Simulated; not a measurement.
# Gap series from Nb(110) / 4.75 Å vacuum / Nb(110), part 2 of 2

The current across several gaps between the same faces, first Nb(110) / 4.75 Å vacuum / Nb(110).

unnamed code; plane-wave DFT, PBE, PAW files; density and current solved under bias between two reservoirs (Landauer), atoms on ideal sites; PAW set soft_1.

So far, I/V at the lowest positive bias, per cell (G₀): step 2 (the sweep at 4.75 Å) 0.207.

## Step 3: The sweep at 6.5 Å, gap 6.5 A, plane to plane (continued)

Cell area 7.730 Å². The current through one cell, I by bias:

| bias (V) | current through one cell, I (μA) |
| --- | --- |
| 0.000 | 0 |
| 0.600 | 1.10 |

I/V at 0.6 V is 0.02374 G0 per cell, against 0.2071 at 4.75 Å. The conductance at 0 V is 2.2 times that: the 0 V transmission averaged over ±0.3 eV is 0.055; the step from there to 0.024 is the change of the transmission under bias.

## Step 4: The sweep at 3.25 Å, gap 3.25 A, plane to plane

The electrodes are moved to 3.25 Å; the physical settings stay.

The cell differs from the one that the last finished run ended in (c 67.258 → 64.008 Å).

The input, input.yaml:

```yaml
crystal:
  lattice:
    - [1.65315, -2.3379071506, 0.0]
    - [1.65315, 2.3379071506, 0.0]
    - [0.0, 0.0, 64.0081430127]
  atoms:
    - { symbol: Nb, position: [0.0, 0.0, 0.1093610855] }
    - { symbol: Nb, position: [0.5, 0.5, 0.1458862375] }
    - { symbol: Nb, position: [0.0, 0.0, 0.1824113894] }
    - { symbol: Nb, position: [0.5, 0.5, 0.2189365414] }
    - { symbol: Nb, position: [0.0, 0.0, 0.2554616934] }
    - { symbol: Nb, position: [0.5, 0.5, 0.2919868453] }
    - { symbol: Nb, position: [0.0, 0.0, 0.3285119973] }
    - { symbol: Nb, position: [0.5, 0.5, 0.3650371493] }
    - { symbol: Nb, position: [0.0, 0.0, 0.4015623012] }
    - { symbol: Nb, position: [0.5, 0.5, 0.4380874532] }
    - { symbol: Nb, position: [0.0, 0.0, 0.4746126052] }
    - { symbol: Nb, position: [0.0, 0.0, 0.5253873948] }
    - { symbol: Nb, position: [0.5, 0.5, 0.5619125468] }
    - { symbol: Nb, position: [0.0, 0.0, 0.5984376988] }
    - { symbol: Nb, position: [0.5, 0.5, 0.6349628507] }
    - { symbol: Nb, position: [0.0, 0.0, 0.6714880027] }
    - { symbol: Nb, position: [0.5, 0.5, 0.7080131547] }
    - { symbol: Nb, position: [0.0, 0.0, 0.7445383066] }
    - { symbol: Nb, position: [0.5, 0.5, 0.7810634586] }
    - { symbol: Nb, position: [0.0, 0.0, 0.8175886106] }
    - { symbol: Nb, position: [0.5, 0.5, 0.8541137625] }
    - { symbol: Nb, position: [0.0, 0.0, 0.8906389145] }
kpoints:
  mp_grid: { grid: [7, 7, 1] }
hamiltonian:
  xc: pbe
  pseudopotentials: { kind: paw, paw: { folder: soft_1 } }
scf:
  occupations: { method: fermi_dirac, width: 0.1 }
  max_iter: 80
output:
  current_voltage:
    leads: [[4, 6], [15, 17]]
    bias: [0.6]
    kmesh: [16, 16]
    de: 0.036
    electrode_ends: [10, 11]
  write_potential: true
  write_density: true
  volumetric_format: npy
```

Started as:

```
> dft run input.yaml --threads 4 --pin off --max-ram 15360MiB --backend cpu --events-out ev --progress --plain --runs-dir out
```

Numbers of over 12 decimals in the logs are rounded to 6 here.

What it wrote:

```text
[...]
Crystal: 22 atoms, lattice volume = 494.772 Å³
Basis set: ecut = 420 eV, 9695 PW (Γ)
Bands: 172, of which v1, the nominal top of the filled ones, is band 143 counted from 1 (142 counted from 0)
Symmetry: 8 space group operations
[...]
k-points: 16 of 49
[...]
--- Current–voltage curve ---
[...]
electrodes : end at 30.38 and 33.63 Å
  density    : 302 bands, filled at a thermal energy of 1.000e-1 eV; current at 300 K
[...]
At 0 V the conductance is 6.1594e-5 S, 7.9683e14 S/m².
  At 0.6 V, more electrons lie in bound states, which couple to no lead and are filled by their side, than have moved since 0 V: before a thin film that holds them the field can be low. See output.current_voltage.electrode_ends.
[key lines of the parts left out:]
SCF converged after 14 iterations
Free energy (F): -100148.468908 eV
Fermi energy:    13.453970 eV
```

Elapsed: 13 min, on 4 threads of Arm Neoverse V1, shared host; peak memory 4.9 GiB.

This step gave:

- free energy: -100148.4689 eV
- energy at zero smearing: -100147.9163 eV
- Fermi energy: 13.45 eV
- conductance at 0 V: 7.97e14 S/m²
- conductance at 0 V per cell: 0.7950 G₀
- current at 0.6 V: 2.60e-5 A
- voltage drop at 0.6 V: 0.4942 V
- I/V at the lowest positive bias, per cell: 0.5590 G₀

Cell area 7.730 Å². Table of current through one cell, I by bias:

| bias (V) | current through one cell, I (μA) |
| --- | --- |
| 0.000 | 0 |
| 0.600 | 26.0 |

I/V at 0.6 V is 0.5590 G0 per cell, against 0.02374 at 6.5 Å. The conductance at 0 V is 1.4 times that: the 0 V transmission averaged over ±0.3 eV is 0.76; the step from there to 0.56 is the change of the transmission under bias.

By hand for the two widest gaps: β = ln(0.207/0.0237) / (6.5 − 4.75) Å = 1.24 Å⁻¹, and ħ²β²/8m = 0.9525 eV Å² × β² = 1.46 eV.

## Step 5: The ladder

Times are for 4 threads of Arm Neoverse V1, shared host. The runs compared:

| no. | gap (A, plane to plane) | I/V at the lowest positive bias, per cell (G₀) | current at 0.6 V (A) | time | memory (GiB) |
| --- | --- | --- | --- | --- | --- |
| 1 | 3.25 | 0.5590 | 2.60e-5 | 13 min | 4.9 |
| 2 | 4.75 | 0.2071 | 9.63e-6 | 13 min | 5.5 |
| 3 | 6.5 | 0.02374 | 1.10e-6 | 14 min | 5.1 |

The runs together. Table of transmission per spin at 0 V, zone mean by energy, zero at the Fermi level:

| energy (eV) | 3.25 | 4.75 | 6.5 |
| --- | --- | --- | --- |
| -0.288 | 0.778 | 0.358 | 0.0637 |
| -0.252 | 0.818 | 0.374 | 0.0597 |
| -0.216 | 0.818 | 0.361 | 0.0587 |
| -0.180 | 0.821 | 0.382 | 0.0525 |
| -0.144 | 0.825 | 0.403 | 0.0596 |
| -0.108 | 0.825 | 0.402 | 0.0509 |
| -0.072 | 0.816 | 0.387 | 0.0509 |
| -0.036 | 0.809 | 0.388 | 0.0504 |
| 0.000 | 0.798 | 0.397 | 0.0568 |
| 0.036 | 0.783 | 0.398 | 0.0557 |
| 0.072 | 0.759 | 0.405 | 0.0570 |
| 0.108 | 0.736 | 0.408 | 0.0606 |
| 0.144 | 0.706 | 0.377 | 0.0590 |
| 0.180 | 0.694 | 0.366 | 0.0604 |
| 0.216 | 0.661 | 0.379 | 0.0494 |
| 0.252 | 0.651 | 0.362 | 0.0471 |
| 0.288 | 0.625 | 0.362 | 0.0431 |

## Step 6: What came out

```
I/V at 0.6 V, gap 3.25 Å                      : 0.5590 G0 per cell
I/V at 0.6 V, gap 4.75 Å                      : 0.2071 G0 per cell
I/V at 0.6 V, gap 6.5 Å                       : 0.02374 G0 per cell
decay constant β over all gaps                : 0.979 Å⁻¹
decay constant β between the two widest gaps  : 1.24 Å⁻¹
apparent barrier ħ²β²/8m from the widest gaps : 1.46 eV
```

In words: Between the two widest gaps the current (at 0.6 V) falls by a factor of 3.4 per ångström (β = 1.2 Å⁻¹), an apparent barrier of 1.5 eV. The gaps are counted from plane to plane of nuclei. Over all gaps β is 0.98 Å⁻¹, lower, since the current saturates towards contact (0.56 G0 per cell at 3.25 Å). That is far under a work function; overlap of the surface potentials can't be assumed to explain it, and resonant states of the two faces may carry the current. The conductance at 0 V is 1.4 times I/V at 3.25 Å, 1.9 times I/V at 4.75 Å and 2.2 times I/V at 6.5 Å. At 6.5 Å the 0 V transmission averaged over ±0.3 eV is 0.055; the step from there to 0.024 is the change of the transmission under bias. The decay is taken from the current. At 0.6 V the share of the bias that falls between the cuts in the two leads rises from 82 % at 3.25 Å to 98.7 % at 6.5 Å. On every other k-point the current at 6.5 Å differs by up to 20 % (at 0.6 V), so the mesh isn't converged.

[Logs are printed without paths, hosts, clocks, repeated set-up lines and the standing remarks that a program may print on its own settings, such as how far it seeks lower states.]

[Hosts, paths, dates, database ids (printed as entryN), source tags and the programs' standing remarks are cut or masked in the printed files.]
